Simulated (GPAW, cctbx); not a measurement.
# How far are the atoms of CdPd3C from free atoms?

Aim: compute the bonding part of the density of CdPd3C, find which reflections carry it, and see how it biases an ordinary refinement.

The cell comes from substitution in a known structure type and wasn't matched to any measured phase. All numbers below are calculated.

**1. Find the equilibrium geometry**

The density hangs on the geometry, so cell and atoms are relaxed first, with the symmetry held. The cutoff is set higher than for the density because stress converges slowly with plane waves.

Settings: GPAW 26.7.0, PBE, 670 eV, 5×5×5 k-points, Fermi–Dirac width 0.1 eV, BFGS to 0.03 eV/Å.

```text
cell
1.0
     4.071000000    0.000000000    0.000000000
     0.000000000    4.071000000    0.000000000
     0.000000000    0.000000000    4.071000000
Cd Pd C
1 3 1
Direct
0.500000000 0.500000000 0.500000000
0.000000000 0.000000000 0.500000000
0.000000000 0.500000000 0.000000000
0.500000000 0.000000000 0.000000000
0.000000000 0.000000000 0.000000000
```

```console
$ OMP_NUM_THREADS=1 mpirun -n 4 gpaw python run.py > gpaw.log
```

```text
BFGS:    0      -21.356191        1.443195
BFGS:    1      -21.438490        1.212385
BFGS:    2      -21.651669        0.127839
BFGS:    3      -21.654608        0.013745
cell  4.1880 4.1880 4.1880  90.00 90.00 90.00
volume 73.455 A^3, largest force 0.000 eV/A, largest stress 0.15 GPa
```

After 3 steps the volume has changed by +8.9 % and the energy by -0.298 eV; the largest stress left is 0.15 GPa. It took 24 s on 4 cores of AMD EPYC 9R14 (Zen 4) (shared host), peak memory 0.86 GiB.

Relaxed structure: Pm-3m (no. 221), a = 4.1880 Å, b = 4.1880 Å, c = 4.1880 Å, α = 90.00°, β = 90.00°, γ = 90.00°.

```
atom  mult.    x    y    z
 Cd1      1  1/2  1/2  1/2
 Pd1      3    0    0  1/2
  C1      1    0    0    0
```

**2. The all-electron density**

X-rays see the whole electron density, so the PAW density is rebuilt with its core regions. Subtracting spherical free atoms from the same code cancels the cores and leaves the deformation density Δρ, the part due to bonding.

Settings: PBE, 550 eV, 6×6×6 k-points, Fermi–Dirac width 0.1 eV; primitive cell of 5 atoms.

```console
$ OMP_NUM_THREADS=1 mpirun -n 4 gpaw python run.py > gpaw.log
```

```text
|iter:   1|       0s |  -28.272684 | +0.41 |       |
|iter:   2|       0s |  -26.021090 | -1.26 | -0.94 |
|iter:   3|       1s |  -21.804491 | -0.46 | -1.01 |
...
|iter:  11|       4s |  -21.636716c| -6.87 | -5.41c|
|iter:  12|       5s |  -21.636716c| -7.36 | -5.83c|
|iter:  13|       5s |  -21.636716c| -7.76c| -6.26c|
```

```text
grid (48, 48, 48)  electrons 192.000  moved by bonding 1.583 e
deformation density beyond 0.5 A of the nuclei: max 0.114, min -0.616 e/A^3
atom        x       y       z   Voronoi charge  moment
Cd1    0.5000  0.5000  0.5000      0.014       0.00
Pd2    0.0000  0.0000  0.5000      0.187       0.00
Pd3    0.0000  0.5000  0.0000      0.187       0.00
Pd4    0.5000  0.0000  0.0000      0.187       0.00
C 5    0.0000  0.0000  0.0000     -0.575       0.00
mean inner potential of superposed free atoms 23.073 V
total magnetic moment 0.000 muB
```

Deformation density in a plane through the shortest contact of the Pd atom at the origin, in 0.01 e/Å³ (clipped at ±99); x from -1.6 to 3.7 Å, y from 2.4 down to -2.4 Å:

```text
  3   1  -3  -5   0   0  -5  -3   1   3   3   3   3   1  -4  -5
  3   3   1  -2  -4  -4  -2   1   3   3   3   3   3   2   0  -2
  3   3   3   2   2   2   2   3   3   3   4   4   3   3   3   2
  5   4   3   2   2   2   2   3   4   5   5   5   4   4   3   2
  7   5   1  -5  -8  -9  -5   1   5   7   8   8   7   5   1  -6
  7   8  -6 -20   .   . -20  -7   8   7   .   .   7   8  -9 -19
  6  11 -12 -60   .   . -61 -15  10   7   .   .   7  10 -18 -60
  7   8  -6 -20   .   . -20  -7   8   7   .   .   7   8  -9 -19
  7   5   1  -5  -8  -9  -5   1   5   7   8   8   7   5   1  -6
  5   4   3   2   2   2   2   3   4   5   5   5   4   4   3   2
  3   3   3   2   2   2   2   3   3   3   4   4   3   3   3   2
  3   3   1  -2  -4  -4  -2   1   3   3   3   3   3   2   0  -2
  3   1  -3  -5   0   0  -5  -3   1   3   3   3   3   1  -4  -5
```

Atoms in or within 0.15 Å of the plane: Pd (0.0, 0.0), C (2.1, 0.0) Å. Dots mark points within about 0.45 Å of a nucleus; large values next to them are atomic features.

C gains most (-0.57 e) and Pd loses most (+0.19 e); C is the most electronegative element, but the order of the others doesn't follow electronegativity. Such charges fall far short of formal ones, since overlapping free atoms already put density on their neighbours. Along the shortest contact from the Pd atom at the map's origin, Pd–C at 2.09 Å, Δρ is +0.02 e/Å³ at the midpoint and highest, +0.11, 1.32 Å from Pd (points within 0.5 Å of a nucleus left out): little piles up between the atoms. At the midpoints of other shortest contacts it is +0.02 (Cd–Pd, 2.96 Å) and +0.04 (Pd–Pd, 2.96 Å) e/Å³. Point values carry grid noise of about 0.01 e/Å³. The run needed 13 iterations, 14 s.

**3. Structure factors**

The Fourier components of Δρ, added to those of the free atoms, give the static X-ray structure factors; the Mott–Bethe relation turns them into the Fourier components V of the potential that fast electrons feel.

```text
static structure factors of the conventional cell: F in electrons, V (Mott-Bethe) in volts
   h  k  l      d  |F| table  |F| free   |F| DFT   change   |V| free  |V| DFT  change %
   0  1  0  4.1880     3.241     3.082     3.124    0.042     1.005    0.959     -4.5
   0  1  1  2.9614     5.609     5.673     5.960    0.287     1.273    1.116    -12.3
   1  1  1  2.4179   145.619   145.414   144.399   -1.015    12.618   12.988      2.9
   0  2  0  2.0940   144.505   144.374   143.787   -0.587    13.031   13.192      1.2
   0  2  1  1.8729     1.045     1.098     1.006   -0.093     0.635    0.655      3.2
   1  2  1  1.7097     4.281     4.241     4.464    0.223     0.686    0.645     -5.9
   0  2  2  1.4807   122.567   122.589   122.624    0.035     9.496    9.491     -0.1
   0  3  0  1.3960     0.513     0.567     0.312   -0.255     0.417    0.448      7.4
   1  2  2  1.3960     0.513     0.567     0.582    0.015     0.417    0.416     -0.4
   0  3  1  1.3244     3.608     3.571     3.450   -0.122     0.485    0.498      2.7
   1  3  1  1.2627   108.062   108.182   108.412    0.230     7.146    7.123     -0.3
   2  2  2  1.2090   109.132   109.302   109.523    0.221     7.542    7.522     -0.3
   0  3  2  1.1615     0.434     0.481     0.367   -0.114     0.296    0.306      3.2
   1  3  2  1.1193     3.157     3.129     3.066   -0.062     0.381    0.386      1.3
```

The largest X-ray change is -1.01 e on 111, 0.7 % of |F|. For electrons V goes as (Z − F)/g², so a change of F counts against Z − F, which is small at low angle and wherever the atoms' terms cancel: |V| of 011 moves by -12.3 % (1.27 to 1.12 V) against +5.1 % in |F|. The tabulated Hartree–Fock atoms differ from the free DFT atoms by up to 0.21 e, so the choice of reference atom matters too.

**4. The functional ladder**

The same geometry is run with other functionals, to see whether the bonding signal is larger than the spread between approximations. Free atoms are LDA for LDA and PBE otherwise; meta-GGAs and hybrids keep PBE cores. Any other changed setting is in the row's label.

| run | ΔF 111 (e) | ΔF 020 (e) | ΔF 011 (e) | q(C) (e) | moved (e) | time |
| --- | --- | --- | --- | --- | --- | --- |
| PBE | -1.015 | -0.587 | +0.287 | -0.575 | 1.583 | 14 s |
| LDA | -1.020 | -0.606 | +0.283 | -0.562 | 1.563 | 13 s |
| SCAN | -0.954 | -0.540 | +0.278 | -0.568 | 1.519 | 28 s |
| PBE 1×1×1 (unsound) | -0.987 | -0.660 | +0.466 | -0.887 | 1.854 | 7.1 s |

At the base's settings ΔF(111) spans -1.020 to -0.954 e, a spread of 7 % of the PBE value; over the three listed reflections the spread is at most 11 %, so sign and size hold across the functionals. The run marked unsound (k-mesh far too coarse) misses ΔF(111) by 0.028 e. Times are from shared hosts.

**5. What a spherical-atom refinement makes of it**

Routine crystallography fits spherical atoms. To see the bias, intensities are simulated from tabulated atoms plus the DFT change ΔF, so that bonding alone can misfit (3406 reflections of the full sphere, merged to the counts below, to 0.45 Å, 0.5 % proportional noise plus counting noise, assumed isotropic U as listed, Δρ smeared by the mean U) and refined with cctbx over different ranges.

| range | data | R1 | GooF | U Cd1 (true 0.004) | U Pd1 (true 0.0041) | U C1 (true 0.0075) | largest shift (Å) | Δρ max, min (e/Å³) |
| --- | --- | --- | --- | --- | --- | --- | --- | --- |
| all data | 119 | 0.0035 | 1.44 | 0.0040 | 0.0041 | 0.0074 | 0.0000 | 0.44, -0.47 |
| low resolution, d > 0.84 | 24 | 0.0037 | 2.20 | 0.0038 | 0.0039 | 0.0067 | 0.0000 | 0.19, -0.27 |
| high order, d < 0.75 | 86 | 0.0027 | 1.07 | 0.0040 | 0.0041 | 0.0076 | 0.0000 | 0.41, -0.35 |
| occupancies free, d > 0.7 | 39 | 0.0033 | 1.81 | 0.0040 | 0.0040 | 0.0079 | 0.0000 | 0.17, -0.35 |

With all data GooF is 1.44, so the misfit of spherical atoms stands above the noise; the top residual peak lies 0.44 Å from Cd and 2.67 Å from Pd. No U is off by more than 3 s.u. at low resolution. Symmetry fixes every coordinate, so the shifts are zero by construction. With Cd1 held at 1 and the scale free, the other occupancies refine to Pd1 0.998(0.002) and C1 1.045(0.022), within three s.u. of full.

**6. Answer**

Bonding moves 1.58 e in the primitive cell of CdPd3C and changes the structure factors of the conventional cell in the table above by at most 1.01 e (111, 0.7 %), and among reflections above 2 % of the strongest by up to 5.3 % (121). The shortest bond, Pd–C, has Δρ = +0.02 e/Å³ at its midpoint. At the base's settings ΔF(111) spans -1.020 to -0.954 e, a spread of 7 % of the PBE value; over the three listed reflections the spread is at most 11 %, so sign and size hold across the functionals. With all data GooF is 1.44, so the misfit of spherical atoms stands above the noise. Limits: static density, frozen cores, no spin–orbit coupling.

[Outputs are excerpts: Python notices, other lines and further rows are left out; steps that failed or that the build refused (PBEsol, TPSS) are not shown.]

[Logs are printed without paths, hosts, clocks, repeated set-up lines and the standing remarks that a program may print on its own settings, such as how far it seeks lower states.]
